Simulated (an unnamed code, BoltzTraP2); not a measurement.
## RbCuBr2 (invented, started as alpha-NaFeO2): band edges, effective masses and transport

How do electrons and holes move in RbCuBr2 (invented, started as alpha-NaFeO2)? Find the band edges, their curvature and the transport coefficients against doping.

Method: DFT PBE, scalar-relativistic, plane waves, PAW, in the unnamed code.

## 1. Starting point

The structure is trigonal, space group R-3m (No. 166). The conventional cell has a = 4.391 Å, b = 4.391 Å, c = 21.512 Å, α = 90.00°, β = 90.00°, γ = 120.00°. Rb has 6 Br at 3.11 Å nearest. Nearest to Cu lie 6 Br at 3.11 Å. Nearest to Br lie 3 Rb at 3.11 Å and 3 Cu at 3.11 Å. Farther neighbours and most contacts between anions are not listed.

## 2. A first look on a coarse mesh

A cheap first run: it tells metal from semiconductor and sets the mesh and the occupations of what follows.

File input.yaml:

```yaml
crystal:
  lattice:
    - [2.195567, 1.267611, 7.17069]
    - [-2.195567, 1.267611, 7.17069]
    - [0.0, -2.535222, 7.17069]
  atoms:
    - { symbol: Rb, position: [1.0, 0.0, 0.0] }
    - { symbol: Cu, position: [0.5, 0.5, 0.5] }
    - { symbol: Br, position: [0.25, 0.25, 0.25] }
    - { symbol: Br, position: [0.75, 0.75, 0.75] }
kpoints:
  mp_grid: { grid: [6, 6, 6] }
hamiltonian:
  xc: pbe
scf:
  occupations: { method: gaussian, width: 0.1 }
output:
  forces: true
  stress: true
  eigenvalues: true
```

Command:

```sh
> dft run input.yaml --threads 2 --pin off --max-ram 5120MiB --backend cpu --events-out ev --progress --plain --runs-dir out
```

Numbers of over 12 decimals in the logs are rounded to 6 here.

What it wrote:

```text
basis.fft_grid_basis auto: the FFT boxes are laid along the combinations [[1, 0, -1], [0, 1, -1], [0, 0, 1]] of the cell's own vectors, 4.391, 4.391 and 7.606 Å long. The dense box has 30×30×54 points. Along the cell's own vectors, as sized, it would have 54×54×54, 3.24 times as many. Of the 12 symmetry operations that the crystal satisfies within crystal.symmetry.tolerance (time reversal apart; of a slab, those that [...]
Engine: dft, x86_64-unknown-linux-gnu
Pseudopotentials: kind: paw
Pseudopotential: Rb, paw, valence charge 9, recommended cutoff 420 eV (normal), Rb.paw
Pseudopotential: Cu, paw, valence charge 19, recommended cutoff 420 eV (normal), Cu.paw
Pseudopotential: Br, paw, valence charge 7, recommended cutoff 420 eV (normal), Br.paw
Functional definition: PBE
  parameter kappa = 0.804
  parameter beta = 0.066725
  exchange = pbe_x(kappa = kappa, mu = beta*pi^2/3)
  correlation = pbe_c(beta = beta)
Crystal: 4 atoms, lattice volume = 119.742 Å³
Basis set: ecut = 420 eV, 2381 PW (Γ), FFT grids on a1−a3, a2−a3, a3, exchange–correlation on 60×60×108 points (8 copies of the dense FFT grid, shifted against one another)
Bands: 26, of which v1, the nominal top of the filled ones, is band 21 counted from 1 (20 counted from 0)
Symmetry: 12 space group operations
Space group: R-3m (ITA 166), of the structure as read, at distance tolerance 4.9e-5 Å
k-points: 32 of 216
Non-local potential: Rb, projectors of the file, l = 0: 3, l = 1: 2, l = 2: 2
Non-local potential: Cu, projectors of the file, l = 0: 3, l = 1: 2, l = 2: 3, l = 3: 1
Non-local potential: Br, projectors of the file, l = 0: 2, l = 1: 2, l = 2: 2
PAW form: soft (Blöchl's): semilocal exchange-correlation on the pseudo side does not see the compensation charge
PAW one-centre angular grid: Rb, 110 points (default); XC on 64 Gauss nodes
PAW one-centre angular grid: Cu, 590 points (default); XC on 64 Gauss nodes
PAW one-centre angular grid: Br, 110 points (default); XC on 64 Gauss nodes
Initial density: superposition of atomic densities (neutral atoms: chi_scale 0, normalization atom), corrected by the library's trained network
Initial wavefunctions: pseudopotential atomic-orbital guess
Functional: x = pbe(κ = 0.804, μ = 0.219515), c = pbe(β = 0.066725)
SCF iter   1: F=—  HF=-15461.267459 eV  |F-HF|=—  |Δ(HF+E_count)|=         —  Δρ=3.67e-3  dr2=1.83e-2  ethr=1.77e-3  ⟨swp⟩=7.2  Hψ=4133  notcnv=0
preconditioner: auto → Resta (q_TF=auto, 2.291 Å⁻¹)  ε∞=4.9  [insulator: Δε(μ)=1.266 eV  Ē_g=9.673 eV  σ=0.100 eV  W_gap=1.00  n_scr=28 (ndim 8)  ℏωp=19.2 eV  f_vac=0.049  D(μ)=0.00/eV (n_scr^D=0)  ε∞_Penn≈4.9]
SCF iter   2: F=—  HF=-15461.266110 eV  |F-HF|=—  |Δ(HF+E_count)|=   1.35e-3  Δρ=2.08e-3  dr2=2.44e-3  ethr=4.36e-5  ⟨swp⟩=2.1  Hψ=1537  notcnv=0  defer=1
SCF iter   3: F=—  HF=-15461.264850 eV  |F-HF|=—  |Δ(HF+E_count)|=   1.26e-3  Δρ=9.94e-4  dr2=1.68e-3  ethr=5.81e-6  ⟨swp⟩=2.0  Hψ=1472  notcnv=0
automatic band count: iteration 3 solves 25 bands in place of 26: the levels show a gap, and the empty bands left out lie too high to hold charge; the band table lists the bands solved (type scf.n_extra_bands for more)
SCF iter   4: F=—  HF=-15461.264522 eV  |F-HF|=—  |Δ(HF+E_count)|=   3.28e-4  Δρ=3.27e-4  dr2=2.66e-4  ethr=3.99e-6  ⟨swp⟩=2.0  Hψ=960  notcnv=0
SCF iter   5: F=—  HF=-15461.264497 eV  |F-HF|=—  |Δ(HF+E_count)|=   2.43e-5  Δρ=8.10e-5  dr2=1.10e-5  ethr=6.33e-7  ⟨swp⟩=2.0  Hψ=1152  notcnv=0
SCF iter   6: F=—  HF=-15461.264505 eV  |F-HF|=—  |Δ(HF+E_count)|=   7.16e-6  Δρ=2.54e-5  dr2=7.00e-7  ethr=2.62e-8  ⟨swp⟩=2.0  Hψ=1240  notcnv=0
SCF iter   7: F=-15461.264505 eV  HF=-15461.264505 eV  |F-HF|=6.53e-8  |Δ(HF+E_count)|=   7.11e-7  Δρ=4.50e-6  dr2=3.60e-8  ethr=2.38e-10  ⟨swp⟩=7.2  Hψ=4060  notcnv=0
SCF 1 converged in 7 iterations: F = -15461.264505 eV  dr2 = 3.60e-8
  greatest PAW one-centre occupation: 1.000 electrons in one spin orbital (limit 2), on the Cu atom at site 1 (counted from 0), in its partial waves of l = 1
SCF converged after 7 iterations
Free energy (F): -15461.264505 eV
Harris-Foulkes:  -15461.264505 eV  (|F-HF|=6.53e-8)
Internal energy: -15461.264505 eV  (E = F + TS)
E sigma→0 (E₀):  -15461.264505 eV
Fermi energy:    4.915234 eV
--- Per-component energies (eV) ---
  E_band       = -640.261298
  E_kinetic    = 762.364560
  E_local      = -7297.496501  (includes V_loc(G=0)·N_el)
  E_nonlocal   = 731.691991
  E_hartree    = 3087.864464
  E_xc         = -745.456828
  E_vxc        = -454.536153  (∫ρ·V_xc dr)
  E_paw        = -8798.994446  (= ΣΔE_a)
  E_vpaw       = -558.013768  (= ΣTr[D̂ρ^β])
  E_aug_tail   = 0.000288  (compensation charges beyond the density's cutoff)
  E_ewald      = -3201.238034
  E_smearing   = -0.000000  (= −TS)
  E_closure    = -0.000000  (closes the sum)
  Σ components = -15461.264505   (vs F -15461.264505, Δ=0.00e0)
--- Forces (eV/Å), atoms counted from 1 ---
  atom   1  Rb     0.00000000     0.00000000     0.00000000
  atom   2  Cu    -0.00000000     0.00000000     0.00000000
  atom   3  Br     0.00000000     0.00000000    -1.68647417
  atom   4  Br     0.00000000    -0.00000000     1.68647417
  max |Σ_I F_I| component: 2.22e-16 eV/Å
--- Stress (GPa, compression-positive) ---
        1.713707       0.000000       0.000000
        0.000000       1.713707      -0.000000
        0.000000      -0.000000       0.730497
  P = ⅓ Tr σ = 1.3860 GPa (13.860 kbar)
--- Band table (eV; the first three rows and the last of 32) ---
  k-point 0: bands = [... 17 lower, 3.9967, 3.9967, 4.2374, 4.2374, 5.4692, 8.7964, 10.6994, 10.8839]
  k-point 1: bands = [... 17 lower, 4.0341, 4.0453, 4.2528, 4.2836, 6.0545, 9.0690, 10.0467, 10.5547]
  k-point 2: bands = [... 17 lower, 4.0699, 4.0906, 4.2746, 4.2991, 6.5901, 9.0055, 10.1066, 10.7212]
  k-point 31: bands = [... 17 lower, 3.9994, 3.9994, 4.3283, 4.3283, 6.4040, 8.1489, 10.3637, 10.4996]
```

Elapsed: 1.5 s, on 2 threads of Intel Xeon 6975P-C (Granite Rapids), shared host; peak memory 0.47 GiB; 2.8 s of CPU time.

This step gave:

| Quantity | Value |
| --- | --- |
| free energy | -15461.2645 eV |
| pressure | 1.386 GPa |
| energy per atom | -3865.3161 eV |
| volume per atom | 29.94 Å³ |
| VBM k | 0, 0, -0.5 |
| CBM k | 0, 0, 0 |
| gap on the ground-state mesh | 1.139 eV |
| direct gap on the ground-state mesh | 1.232 eV |

Force by atom:

| atom | x (eV/Å) | y (eV/Å) | z (eV/Å) | size |
| --- | --- | --- | --- | --- |
| Rb1 | 0.00 | 0.00 | 0.00 | 0.00 |
| Cu2 | 0.00 | 0.00 | 0.00 | 0.00 |
| Br3 | 0.00 | 0.00 | -1.69 | 1.69 |
| Br4 | 0.00 | 0.00 | 1.69 | 1.69 |

The cell starts compressed (1.4 GPa), and the mesh shows a gap of 1.14 eV.

## 3. Rough relaxation

The start is far from rest, so a rough relaxation on the coarse mesh comes first.

Edit input.yaml of step 2 so:

```diff
@@ -20 +20,6 @@
   eigenvalues: true
+relax:
+  adjacent_minimum: "off"
+  f_tol: 0.05
+  max_steps: 80
+  cell: { stress_tol: 0.5 }
```

What it wrote:

```text
[...]
Crystal: 4 atoms, lattice volume = 119.742 Å³
Basis set: ecut = 420 eV, 2381 PW (Γ), FFT grids on a1−a3, a2−a3, a3, exchange–correlation on 60×60×108 points (8 copies of the dense FFT grid, shifted against one another)
Bands: 26, of which v1, the nominal top of the filled ones, is band 21 counted from 1 (20 counted from 0)
Symmetry: 12 space group operations
[...]
k-points: 32 of 216
[...]
SCF iter   1: F=—  HF=-15461.267459 eV  |F-HF|=—  |Δ(HF+E_count)|=         —  Δρ=3.67e-3  dr2=1.83e-2  ethr=1.77e-3  ⟨swp⟩=7.2  Hψ=4133  notcnv=0
[...]
SCF iter   7: F=-15461.264505 eV  HF=-15461.264505 eV  |F-HF|=6.53e-8  |Δ(HF+E_count)|=   7.10e-7  Δρ=4.49e-6  dr2=3.60e-8  ethr=2.38e-10  ⟨swp⟩=10.2  Hψ=4366  notcnv=0
SCF 1 converged in 7 iterations: F = -15461.264505 eV  dr2 = 3.60e-8
[...]
relax step   1: F+E_penalty+E_count = -15461.26450531 eV  Δ(F+E_penalty+E_count) = +0.000e0 eV  max|allowed force component| = 1.686e0 eV/Å  Δτ_max = 0.0000 Å  P = +1.386 GPa  Ω = 119.742 Å³  (7 SCF iters, dr2 threshold 1.00e-7 eV, accepted)
Crystal: 4 atoms, lattice volume = 121.540 Å³
Basis set: ecut = 420 eV, 2437 PW (Γ), FFT grids on a1−a3, a2−a3, a3, exchange–correlation on 60×60×108 points (8 copies of the dense FFT grid, shifted against one another)
[...]
iter 1 solved again at ethr=7.55e-5 eV; its pass at ethr=3.10e-3 eV (dr2=3.17e-2 eV) is discarded
[...]
SCF iter   7: F=-15461.796334 eV  HF=-15461.796334 eV  |F-HF|=9.93e-9  |Δ(HF+E_count)|=   5.66e-7  Δρ=5.49e-6  dr2=3.66e-8  ethr=9.52e-10  ⟨swp⟩=8.7  Hψ=4005  notcnv=0
SCF 2 converged in 7 iterations: F = -15461.796334 eV  dr2 = 3.66e-8
relax step   2: F+E_penalty+E_count = -15461.79633393 eV  Δ(F+E_penalty+E_count) = -5.318e-1 eV  max|allowed force component| = 1.017e0 eV/Å  Δτ_max = 0.1950 Å  P = -0.425 GPa  Ω = 121.540 Å³  energy of the carried Pulay correction = -2.563e-4 eV  (7 SCF iters, dr2 threshold 4.00e-7 eV, accepted)
Crystal: 4 atoms, lattice volume = 118.203 Å³
Basis set: ecut = 420 eV, 2327 PW (Γ), FFT grids on a1−a3, a2−a3, a3, exchange–correlation on 60×60×108 points (8 copies of the dense FFT grid, shifted against one another)
[...]
SCF iter   7: F=-15462.091760 eV  HF=-15462.091760 eV  |F-HF|=2.94e-8  |Δ(HF+E_count)|=   1.49e-6  Δρ=1.10e-5  dr2=1.36e-7  ethr=9.52e-10  ⟨swp⟩=9.6  Hψ=4277  notcnv=0
SCF 3 converged in 7 iterations: F = -15462.091760 eV  dr2 = 1.36e-7
[...]
relax step   3: F+E_penalty+E_count = -15462.09175962 eV  Δ(F+E_penalty+E_count) = -2.954e-1 eV  max|allowed force component| = 3.450e-1 eV/Å  Δτ_max = 0.1993 Å  P = -0.542 GPa  Ω = 118.203 Å³  energy of the carried Pulay correction = +2.223e-4 eV  (7 SCF iters, dr2 threshold 4.00e-7 eV, accepted)
[...]
relax step   4: F+E_penalty+E_count = -15462.12466945 eV  Δ(F+E_penalty+E_count) = -3.291e-2 eV  max|allowed force component| = 2.255e-1 eV/Å  Δτ_max = 0.1216 Å  P = +0.327 GPa  Ω = 114.294 Å³  energy of the carried Pulay correction = +8.003e-4 eV  (7 SCF iters, dr2 threshold 4.00e-7 eV, accepted)
[...]
relax step   5: F+E_penalty+E_count = -15462.13498979 eV  Δ(F+E_penalty+E_count) = -1.032e-2 eV  max|allowed force component| = 1.903e-3 eV/Å  Δτ_max = 0.0436 Å  P = -0.092 GPa  Ω = 115.720 Å³  energy of the carried Pulay correction = +5.872e-4 eV  (6 SCF iters, dr2 threshold 4.00e-7 eV, accepted)
[...]
SCF iter   5: F=-15462.134326 eV  HF=-15462.134325 eV  |F-HF|=1.06e-7  |Δ(HF+E_count)|=   2.22e-6  Δρ=2.39e-6  dr2=3.01e-9  ethr=9.52e-12  ⟨swp⟩=4.2  Hψ=3936  notcnv=0
SCF 6 converged in 5 iterations: F = -15462.134326 eV  dr2 = 3.01e-9
relax step   6: F+E_penalty+E_count = -15462.13432553 eV  Δ(F+E_penalty+E_count) = +6.643e-4 eV  max|allowed force component| = 1.907e-3 eV/Å  Δτ_max = 0.0000 Å  P = -0.090 GPa  Ω = 115.720 Å³  stress off target by 2.20e-1 GPa  SCF on the basis re-selected at this cell (its energy is not comparable with the rows above)  (5 SCF iters)
basis re-selected at this cell: Δ(F+E_penalty+E_count) = +6.643e-4 eV, ΔP = +0.002 GPa vs the last step (what re-selecting the basis moved, of the pressure what is left beyond the Pulay correction that the steps carried, after the strain that the cell walked since its last selection, with what the two solves' SCF thresholds leave and, on support functions, any second-order correction that the steps lacked; it is no m [...]
SCF converged after 5 iterations
Free energy (F): -15462.134326 eV
[...]
Internal energy: -15462.134326 eV  (E = F + TS)
E sigma→0 (E₀):  -15462.134326 eV
Fermi energy:    6.020462 eV
[...]
--- Forces (eV/Å), atoms counted from 1 ---
  atom   1  Rb     0.00000000     0.00000000    -0.00000000
  atom   2  Cu    -0.00000000     0.00000000     0.00000000
  atom   3  Br    -0.00000000    -0.00000000    -0.00190677
  atom   4  Br     0.00000000     0.00000000     0.00190677
  max |Σ_I F_I| component: 1.05e-29 eV/Å
--- Stress (GPa, compression-positive) ---
       -0.219985       0.000000       0.000000
        0.000000      -0.219985      -0.000000
        0.000000      -0.000000       0.169119
  P = ⅓ Tr σ = -0.0903 GPa (-0.903 kbar)
--- Band table (eV; the first three rows and the last of 32) ---
  k-point 0: bands = [... 17 lower, 4.7217, 4.8110, 5.4369, 5.4369, 6.5418, 9.1786, 9.4910, 11.2560, ... 1 higher]
  k-point 1: bands = [... 17 lower, 4.7948, 4.8692, 5.2917, 5.4054, 7.3959, 9.5064, 9.5654, 10.7907, ... 1 higher]
  k-point 2: bands = [... 17 lower, 4.8389, 4.8462, 5.1968, 5.4087, 8.2995, 9.2773, 9.8002, 11.3287, ... 1 higher]
  k-point 31: bands = [... 17 lower, 4.7244, 4.8081, 5.4886, 5.4886, 7.5976, 8.6573, 9.0066, 11.0002, ... 1 higher]
--- Relaxed structure (5 steps of the walk, 5 accepted, 1 SCFs on fresh bases) ---
  F+E_penalty+E_count = -15462.13432553 eV   max|allowed force component| = 1.907e-3 eV/Å   (the final SCF, on the basis selected at the relaxed cell)
  cell:  # Å, volume = 115.7203 Å³
    - [2.144276, 1.237999, 7.265362]
    - [-2.144276, 1.237999, 7.265362]
    - [0, -2.475997, 7.265362]
  atoms:
    - { symbol: Rb, position: [1.0, 1.1102230246251565e-16, 0.0] }
    - { symbol: Cu, position: [0.500000, 0.500000, 0.500000] }
    - { symbol: Br, position: [0.228050, 0.228050, 0.228050] }
    - { symbol: Br, position: [0.771950, 0.771950, 0.771950] }
```

The job ended after 9.8 s (2 threads; peak memory 0.5 GiB).

Relaxation path:

| step | energy less that of the first step (eV) | largest force component (eV/Å) | pressure (GPa) | volume (Å³) |
| --- | --- | --- | --- | --- |
| 1 | 0.0000 | 1.6865 | 1.39 | 119.74 |
| 2 | -0.5318 | 1.0168 | -0.42 | 121.54 |
| 3 | -0.8273 | 0.3450 | -0.54 | 118.20 |
| 4 | -0.8602 | 0.2255 | 0.33 | 114.29 |
| 5 | -0.8705 | 0.0019 | -0.09 | 115.72 |
| 6* | -0.8698 | 0.0019 | -0.09 | 115.72 |

Relaxation steps marked * repeat the geometry before them on a plane-wave basis chosen anew for their cell, so energy and pressure can jump there.

Forces are held to the 12 operations that the run works with; a distortion that breaks them can't arise in this run.

| conventional cell, symmetrised | before | after | change |
| --- | --- | --- | --- |
| a (Å) | 4.391 | 4.289 | -2.3 % |
| b (Å) | 4.391 | 4.289 | -2.3 % |
| c (Å) | 21.512 | 21.796 | +1.3 % |
| volume (Å³/atom) | 29.94 | 28.93 | -3.4 % |

The atoms that moved most (Å, as changes of fractional coordinates times the final cell):

| atom | dx | dy | dz | length |
| --- | --- | --- | --- | --- |
| Br4 | 0.000 | 0.000 | 0.478 | 0.478 |
| Br3 | 0.000 | 0.000 | -0.478 | 0.478 |

Final coordinates:

```xyz
4
Lattice="2.1443 1.2380 7.2654 -2.1443 1.2380 7.2654 0.0000 -2.4760 7.2654" Properties=species:S:1:pos:R:3 pbc="T T T"
Rb    2.1443    1.2380    7.2654
Cu    0.0000    0.0000   10.8980
Br    0.0000    0.0000    4.9706
Br    0.0000    0.0000   16.8255
```

Numbers from this step:

```yaml
free_energy: -15462.1343 eV
pressure: -0.09028 GPa
energy_per_atom: -3865.5336 eV
volume_per_atom: 28.93 Å³
vbm_k: -0.5, -0.5, -0.5
gap_on_the_ground_state_mesh: 1.053 eV
direct_gap_on_the_ground_state_mesh: 1.105 eV
```

The relaxation ends with a largest force component of 0.0019 eV/Å and a pressure of -0.09 GPa.

(Part 1 of 4 ends here.)

[Launcher and loader lines and one remark on files are left out of these logs.]

[Logs are printed without paths, hosts, clocks, repeated set-up lines and the standing remarks that a program may print on its own settings, such as how far it seeks lower states.]

[Hosts, paths, dates, database ids (printed as entryN), source tags and the programs' standing remarks are cut or masked in the printed files.]
